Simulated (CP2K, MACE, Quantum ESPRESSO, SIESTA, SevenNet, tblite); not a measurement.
# Counterpoise by hand: Zr2CO2 MXene/Bi2Te3 quintuple layer periodic stack (55 atoms), CP2K double zeta, PBE+D3(BJ)

The cell holds 55 atoms (7 C, 14 Zr, 14 O, 12 Te and 8 Bi). Recipe: 7 cells of Zr2CO2 MXene (a = 3.31 Å, strained +0.01 %) and 4 cells of Bi2Te3 quintuple layer (a = 4.38 Å, -0.01 %) on one hexagonal cell, twist 40.89 deg; facing planes 3.34, 3.17 Å apart; periodic along z; displaced by a Gaussian of 0.01 Å.

Calculated with CP2K 2026.2: PBE+D3(BJ); DZVP-MOLOPT-SR, GTH-PBE potentials, 600 Ry; k-points Γ. All runs use one cell and frozen positions; the face is 66.44 Å², with two interfaces a cell.

```
                                              run  free energy (eV)
                                       whole cell        -29081.818
                                 lower part alone        -25202.138
                                 upper part alone         -3877.032
lower part, with the upper part's basis functions        -25202.244
upper part, with the lower part's basis functions         -3877.093
```

Task: Find the interaction energy per area with and without counterpoise, and the basis set superposition error of each part.

Worked:

Uncorrected: -29081.818 − (-25202.138) − (-3877.032) = -2.648 eV, or -19.9 meV/Å².

The added functions change the lower part by -25202.244 − (-25202.138) = -0.106 eV and the upper part by -3877.093 − (-3877.032) = -0.061 eV, both downwards, as a larger basis should.

Counterpoise: -29081.818 − (-25202.244) − (-3877.093) = -2.481 eV, or -18.7 meV/Å².

A plane-wave run of the same three cells (Quantum ESPRESSO, PBE+D3(BJ); plane waves, SSSP efficiency, 60/480 Ry; k-points Γ), whose basis doesn't follow the atoms, gives -2.497 eV, or -18.8 meV/Å². The uncorrected value lies 1.1 meV/Å² from it and the corrected one 0.1, on the other side.

Limits: the two programs also differ in potentials, and the geometry isn't a DFT minimum.

Wall times in the study that this comes from, which may hold more runs than are used here (PBE+D3(BJ), k-mesh 1×1×1), on shared hosts:

| program | run | formula | atoms | hardware | runs | wall time |
| --- | --- | --- | --- | --- | --- | --- |
| Quantum ESPRESSO's pw.x | SCF | Zr14Bi8Te12C7O14 | 55 | 1 thread of Arm Neoverse V1 | 1 | 29 min |
| Quantum ESPRESSO's pw.x | SCF | Zr2CO2 | 35 | 1 thread of Arm Neoverse V1 | 1 | 10 min |
| Quantum ESPRESSO's pw.x | SCF | Bi2Te3 | 20 | 1 thread of Arm Neoverse V1 | 1 | 6.1 min |

[Logs are printed without paths, hosts, clocks, repeated set-up lines and the standing remarks that a program may print on its own settings, such as how far it seeks lower states.]

[Hosts, paths, dates, database ids (printed as entryN), source tags and the programs' standing remarks are cut or masked in the printed files.]

[This study's Quantum ESPRESSO runs used version 7.5.]
